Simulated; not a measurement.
# The I–V curve of a TaC/GaN/TaC junction, part 2 of 2

What current flows through TaC/GaN/TaC, and is the curve linear and symmetric? Both electrodes are TaC rock salt(001); the barrier is GaN zinc blende(001) (Ga and Ga faces). In the first transport cell, after relaxation, the nearest pair of electrode and barrier is C–Ga at 2.90 Å, at a slant, at the lower face and C–Ga at 3.20 Å, at a slant, at the upper one. All share a net of side 3.193 Å, which strains the lower electrode by +0.8 % and the barrier by -0.8 %, against typed lattice constants near PBE's. The first steps treat the bulk electrodes alone.

PBE DFT, plane waves, PAW files (the session's first sound run).

So far. Step 3 (Relaxing the interfaces): The largest force component on a free atom ends at 0.020 eV/Å. At one or more of this run's solves the program warned of density in the dipole ramp over its bound, where dipole, forces and levels can be off. Step 4 (Current against voltage): All 5 points reached self-consistency. On every other mesh point the currents change by up to 9 %. The leads' potential repeats within 14 meV.

## 5. Transmission over a wide range of energy

This step: PBE DFT, plane waves, PAW files; ballistic transmission by layer matching between semi-infinite leads.

The relaxed core is set between ideal electrode layers (this cell holds 5 atomic planes between the electrodes; where that differs from the relaxed slab, whole periods were copied in or cut out without a new relaxation), which the solver continues as semi-infinite leads. A wide energy window on a coarse mesh (10×10) shows where the Fermi level lies against the barrier's bands; the projected density of states shows how far the metals' states reach in.

Input file input.yaml:

```yaml
crystal:
  lattice:
    - [3.193, 0.0, 0.0]
    - [0.0, 3.193, 0.0]
    - [0.0, 0.0, 73.0051139784]
  atoms:
    - { symbol: C, position: [0.5, 0.5, 0.0958836939] }
    - { symbol: Ta, position: [0.0, 0.0, 0.0958836939] }
    - { symbol: C, position: [0.0, 0.0, 0.1264869087] }
    - { symbol: Ta, position: [0.5, 0.5, 0.1264869087] }
    - { symbol: C, position: [0.5, 0.5, 0.1570901236] }
    - { symbol: Ta, position: [0.0, 0.0, 0.1570901236] }
    - { symbol: C, position: [0.0, 0.0, 0.1876933385] }
    - { symbol: Ta, position: [0.5, 0.5, 0.1876933385] }
    - { symbol: C, position: [0.5, 0.5, 0.2182965533] }
    - { symbol: Ta, position: [0.0, 0.0, 0.2182965533] }
    - { symbol: C, position: [0.0, 0.0, 0.2488997682] }
    - { symbol: Ta, position: [0.5, 0.5, 0.2488997682] }
    - { symbol: C, position: [0.5, 0.5, 0.279502983] }
    - { symbol: Ta, position: [0.0, 0.0, 0.279502983] }
    - { symbol: C, position: [0.0, 0.0, 0.3101061979] }
    - { symbol: Ta, position: [0.5, 0.5, 0.3101061979] }
    - { symbol: C, position: [0.5, 0.5, 0.3407094128] }
    - { symbol: Ta, position: [0.0, 0.0, 0.3407094128] }
    - { symbol: C, position: [0.0, 0.0, 0.3713126276] }
    - { symbol: Ta, position: [0.5, 0.5, 0.3713126276] }
    - { symbol: C, position: [0.5, 0.5, 0.4019158425] }
    - { symbol: Ta, position: [0.0, 0.0, 0.4019158425] }
    - { symbol: C, position: [0.0, 0.0, 0.432512575] }
    - { symbol: Ta, position: [0.5, 0.5, 0.4319435726] }
    - { symbol: Ga, position: [0.5, 0.0, 0.4656303182] }
    - { symbol: "N", position: [0.0, 0.0, 0.4816756164] }
    - { symbol: Ga, position: [0.0, 0.5, 0.4971896747] }
    - { symbol: "N", position: [0.5, 0.5, 0.513086754] }
    - { symbol: Ga, position: [0.5, 0.0, 0.5298964878] }
    - { symbol: C, position: [0.0, 0.0, 0.5679624335] }
    - { symbol: Ta, position: [0.5, 0.5, 0.5682718537] }
    - { symbol: C, position: [0.5, 0.5, 0.5980841575] }
    - { symbol: Ta, position: [0.0, 0.0, 0.5980841575] }
    - { symbol: C, position: [0.0, 0.0, 0.6286873724] }
    - { symbol: Ta, position: [0.5, 0.5, 0.6286873724] }
    - { symbol: C, position: [0.5, 0.5, 0.6592905872] }
    - { symbol: Ta, position: [0.0, 0.0, 0.6592905872] }
    - { symbol: C, position: [0.0, 0.0, 0.6898938021] }
    - { symbol: Ta, position: [0.5, 0.5, 0.6898938021] }
    - { symbol: C, position: [0.5, 0.5, 0.720497017] }
    - { symbol: Ta, position: [0.0, 0.0, 0.720497017] }
    - { symbol: C, position: [0.0, 0.0, 0.7511002318] }
    - { symbol: Ta, position: [0.5, 0.5, 0.7511002318] }
    - { symbol: C, position: [0.5, 0.5, 0.7817034467] }
    - { symbol: Ta, position: [0.0, 0.0, 0.7817034467] }
    - { symbol: C, position: [0.0, 0.0, 0.8123066615] }
    - { symbol: Ta, position: [0.5, 0.5, 0.8123066615] }
    - { symbol: C, position: [0.5, 0.5, 0.8429098764] }
    - { symbol: Ta, position: [0.0, 0.0, 0.8429098764] }
    - { symbol: C, position: [0.0, 0.0, 0.8735130913] }
    - { symbol: Ta, position: [0.5, 0.5, 0.8735130913] }
    - { symbol: C, position: [0.5, 0.5, 0.9041163061] }
    - { symbol: Ta, position: [0.0, 0.0, 0.9041163061] }
kpoints:
  mp_grid: { grid: [8, 8, 1] }
scf:
  occupations: { method: fermi_dirac, width: 0.1 }
  max_iter: 150
hamiltonian:
  xc: pbe
output:
  transmission:
    kmesh: [10, 10]
    e_range: [-3, 3]
    de: 0.1
    leads: [[10, 12], [41, 43]]
  dos: { projected: true, e_range: [-6, 5], de: 0.05 }
  write_potential: true
  write_density: true
  volumetric_format: npy
```

On the command line:

```sh
$ dft run input.yaml --threads 4 --pin off --max-ram 16384MiB --backend cpu --events-out ev --progress --plain --runs-dir out
```

Wall time 12 min (4 threads of Arm Neoverse V1, shared host); peak memory 7.6 GiB; 47 min of CPU time.

Numbers from this step:

```yaml
level_to_which_the_leads_are_filled: 0 eV from the Fermi level
transmission_at_the_fermi_level_a_spin_zone_mean: 0.05535
channels_of_the_lower_lead: 1.12
channels_of_the_upper_lead: 1.2
potential_step_in_the_lower_lead: 9.8 meV
potential_step_in_the_upper_lead: 10.7 meV
```

One spin. Table of transmission, zone mean by energy, zero at the Fermi level:

```
energy (eV)  transmission, zone mean
      -3.00                    0.169
      -2.80                    0.114
      -2.70                   0.0688
      -2.50                   0.0730
      -2.40                   0.0653
      -2.20                   0.0491
      -2.00                  0.00810
      -1.90                   0.0171
      -1.70                   0.0150
      -1.50                   0.0275
      -1.40                   0.0317
      -1.20                   0.0523
      -1.10                   0.0636
      -0.90                   0.0894
      -0.70                    0.109
      -0.60                    0.116
      -0.40                   0.0724
      -0.20                   0.0476
      -0.10                   0.0493
       0.00                   0.0553
       0.10                   0.0695
       0.20                   0.0768
       0.40                   0.0543
       0.60                   0.0519
       0.70                   0.0352
       0.90                   0.0526
       1.10                   0.0656
       1.20                   0.0704
       1.40                    0.103
       1.50                    0.103
       1.70                    0.130
       1.80                    0.144
       1.90                    0.136
       2.00                    0.134
       2.20                    0.125
       2.40                    0.117
       2.50                    0.122
       2.70                    0.104
       2.80                    0.119
       3.00                    0.119
```

One spin. Table of open channels, zone mean by energy, zero at the Fermi level:

```csv
energy (eV),lower lead,upper lead
-3.00,0.88,0.88
-2.80,0.76,0.76
-2.60,0.72,0.56
-2.40,0.48,0.48
-2.20,0.4,0.4
-2.00,0.44,0.4
-1.80,0.46,0.46
-1.60,0.5,0.5
-1.30,0.72,0.88
-1.10,0.91,0.91
-0.90,0.99,0.99
-0.70,0.91,0.91
-0.50,1.16,1.16
-0.30,1.24,1.24
-0.10,1.08,1.08
0.00,1.12,1.2
0.10,1.24,1.24
0.30,1.24,1.24
0.50,1.73,1.73
0.70,1.74,1.74
0.90,1.58,1.5
1.10,1.54,1.54
1.30,2.3,2.3
1.60,1.98,1.98
1.80,2.14,2.14
2.00,2.02,2.02
2.20,2.74,2.74
2.40,2.46,2.46
2.60,2.47,2.47
2.80,2.23,2.23
3.00,2.27,2.27
```

Transmission over k1 and k2. At 0.0000 eV from the Fermi level; zeros and values more than six decades under the largest are shown at that floor.

log10 of the mean of each cell; the least values stand at a floor. Values, 10 rows by 10 columns:
```
-1.3 -0.4 -1.3 -3.2 -1.0 -6.3 -1.0 -3.2 -1.3 -0.4
-0.9 -0.6 -2.5 -4.9 -1.6 -2.7 -1.6 -4.9 -2.5 -0.6
-1.3 -1.4 -2.2 -4.0 -6.3 -2.2 -6.3 -4.0 -2.2 -1.4
-6.3 -1.5 -1.7 -6.3 -6.3 -4.4 -6.3 -6.3 -1.7 -1.5
-6.3 -6.3 -3.5 -2.4 -4.2 -3.5 -4.2 -2.4 -3.5 -6.3
-6.3 -1.5 -1.7 -6.3 -6.3 -4.4 -6.3 -6.3 -1.7 -1.5
-1.3 -1.4 -2.2 -4.0 -6.3 -2.2 -6.3 -4.0 -2.2 -1.4
-0.9 -0.6 -2.5 -4.9 -1.6 -2.7 -1.6 -4.9 -2.5 -0.6
-1.3 -0.4 -1.3 -3.2 -1.0 -6.3 -1.0 -3.2 -1.3 -0.4
-1.9 -1.2 -0.3 -0.9 -6.3 -6.3 -6.3 -0.9 -0.3 -1.2
```
Columns: k1 (b1) from -0.5 to 0.4; rows upwards: k2 (b2) from -0.5 to 0.4.

Open channels of the lower lead over k1 and k2. At 0.0000 eV from the Fermi level.

Ten even steps from '0' (0.00) to '9' (2.00):
```
9995505599
9955595559
9555090555
0550050055
0099595990
0550050055
9555090555
9955595559
9995505599
9999000999
```
Columns: k1 (b1) from -0.5 to 0.4; rows upwards: k2 (b2) from -0.5 to 0.4.

Projected DOS an atom over height of the atomic layer and energy from the Fermi level. Layers: TaC TaC TaC TaC TaC TaC TaC TaC TaC TaC TaC TaC Ga N Ga N Ga TaC TaC TaC TaC TaC TaC TaC TaC TaC TaC TaC TaC; projections on atoms miss part of the total, and the computed bands can run out at the top of the range; a column is the mean of 2 neighbouring layers, the last of those left over.

Ten even steps from '_' (0.07 states/eV) to '@' (1.57 states/eV), each cell a mean:
```
====--------____::----------++
----::::::--____----::::::--==
------------____::--------::--
--::::::::::____::::::::::::==
--::::::::::____::..::::::::--
::::::::....____::....::::::--
..............__::..........::
..............__::............
............____..............
__....____....__..______..__..
______________________________
____________--::______________
..________..--::..__________::
::........::==--::..........==
--........----::::..........++
==..::::..--------::......::**
++--------==--====----------##
**++++++**##--::==**++++++++**
**@@@@@@@@##::::--@@@@@@@@@@==
==@@@@@@%%==____..##@@@@@@##..
..............................
::......::::..__..::......::..
```
Columns: height of the atomic layer (Å) from 8.12 to 66.0 (not evenly spaced); rows upwards: energy from the Fermi level (eV) from -6 to 2.25.

At the Fermi level the transmission is 0.055, as a zone mean for one spin on this coarse mesh. At the Fermi level the layers of this cell's barrier hold from 0.043 to 0.50 states an eV and atom. In the worse lead the potential repeats within 11 meV, which the program lets pass.

## 6. A repeat with changed settings

This step: PBE DFT, plane waves, PAW files; current against voltage, self-consistent between two reservoirs; changed: scf.eigensolver.kind = "davidson", basis.precision = "f64".

This run repeats an earlier one, its twin (the current run, 5 atomic planes between the electrodes), with two settings changed (scf.eigensolver.kind, basis.precision; files written aside). It is meant to test whether the numerical route changes the result or only the time and how the run responds. Where the input is shown as a difference, that is against the step before, not the twin.

Changes to input.yaml since step 5:

```diff
@@ -64,2 +64,3 @@
   max_iter: 150
+  eigensolver: { kind: davidson }
 hamiltonian:
@@ -67,8 +68,7 @@
 output:
-  transmission:
-    kmesh: [10, 10]
-    e_range: [-3, 3]
-    de: 0.1
+  current_voltage:
+    bias: [0.3, 1.0, -0.3, -1.0]
+    kmesh: [16, 16]
     leads: [[10, 12], [41, 43]]
-  dos: { projected: true, e_range: [-6, 5], de: 0.05 }
+    electrode_ends: [22, 29]
   write_potential: true
@@ -76 +76,3 @@
   volumetric_format: npy
+basis:
+  precision: f64
```

Run time: 48 min. Hardware: 4 threads; peak memory 8.8 GiB.

The run was cut off at the time limit after its SCF loop had closed; no result of it is taken.

## 7. Outcome

```yaml
conductance_at_zero_bias: 5.9e13 S/m²
current_density_at_minus_1_v: -2.9e13 A/m²
current_density_at_minus_0p3_v: -1.5e13 A/m²
current_density_at_plus_0p3_v: 1.7e13 A/m²
current_density_at_plus_1_v: 4.8e13 A/m²
```

In words: At 1 V the junction carries 4.8e13 A/m². Against the linear law (zero-bias conductance times bias) the currents are 0.49 (-1 V), 0.87 (-0.3 V), 0.96 (+0.3 V) and 0.83 (+1 V) times as large. A transmission of 0.055 across 9.9 Å is too high for tunnelling deep in a gap, so the spacer works as a low barrier at best. The forward current is 1.1 times the reverse one at ±0.3 V and 1.7 times the reverse one at ±1 V. On every other mesh point the current differs by up to 9.5 %, and the leads' misfit reaches 14 meV; ratios near 1 within such errors aren't resolved. Between 95 and 95 % of the bias drops across the junction. No spin-orbit coupling, phonons, disorder or image charges enter; the interfaces are ordered, one cell wide and lattice-matched by strain. Semilocal gaps are too small, which can bring a band edge of the barrier nearer to the Fermi level than it is.

[Logs are printed without paths, hosts, clocks, repeated set-up lines and the standing remarks that a program may print on its own settings, such as how far it seeks lower states.]

[Hosts, paths, dates, database ids (printed as entryN), source tags and the programs' standing remarks are cut or masked in the printed files.]
